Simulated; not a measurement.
# Gate voltage at the highest density: 2H-MoOS monolayer

A layer charged from one gate needs a voltage that grows with the carrier density; the slope is e over the total capacitance.

How it was computed: unnamed code, plane waves with PAW datasets (the program's set soft_2), PBE-D3(BJ); isolated slab, charged sheet 4 Å from the outer atoms behind model barriers, atoms held, Fermi-Dirac smearing of 0.02585 eV. The voltage is that of the gate against the layer's Fermi level, from the uncharged case, which has a gap of 1.19 eV.

```
  run  added electrons (10¹³ per cm²)  gate voltage (V)
run 1                           −1.00             −1.21
run 2                           −2.00             −1.86
run 3                           −4.00             −3.14
run 4                           −7.00             −5.08
run 5                          −11.00                 ?
```

**Question.** What value belongs in the row marked “?”, and how far can the other rows tell?

A least-squares line through the 4 rows shown has slope 0.6445 and intercept −0.5668; no row lies more than 0.01 V off it. The capacitance is 1.602/0.6445 = 2.49 µF/cm², against 2.21 µF/cm² for plates 4 Å apart in vacuum; it is the larger, as where the added charge has its centre outside the outer atoms (not examined here). The intercept is mostly the shift of the Fermi level from inside the gap to the band edge. At −11.00 it gives 0.6445 × (−11.00) + (−0.5668) = −7.66 V, beyond the rows fitted. Rounding and scatter of the rows alone allow about ±0.012 V there.

The run itself gives −7.68 V: a miss of −0.02 V, or 0.3 % of the value. The capacitance falls a little towards the highest density.

**Limits.** The gates are model sheets, not atoms, and low densities sample few k-points.

Wall times in the study that this comes from, which may hold more runs than are used here (PBE-D3(BJ), MoSO, 3 atoms, cutoff 420 eV), all on 4 threads of Arm Neoverse V1, shared host:

| run | charge | k-mesh | wall time |
| --- | --- | --- | --- |
| cell relaxation | 0 | 12×12×1 | 23 s |
| SCF, bands and DOS | 0 | 54×54×1 | 60 s |
| SCF and bands | +0.007697 | 54×54×1 | 72 s |
| SCF and bands | +0.015395 | 54×54×1 | 67 s |
| SCF and bands | +0.030789 | 54×54×1 | 76 s |
| SCF and bands | +0.053881 | 54×54×1 | 76 s |
| SCF and bands | +0.08467 | 54×54×1 | 69 s |
| SCF, bands and DOS | -0.015395 | 54×54×1 | 73 s |
| SCF, bands and DOS | -0.046184 | 54×54×1 | 72 s |
| relaxation of atoms | -0.046184 | 18×18×1 | 17 s |
| relaxation of atoms | -0.015395 | 18×18×1 | 17 s |

[Logs are printed without paths, hosts, clocks, repeated set-up lines and the standing remarks that a program may print on its own settings, such as how far it seeks lower states.]
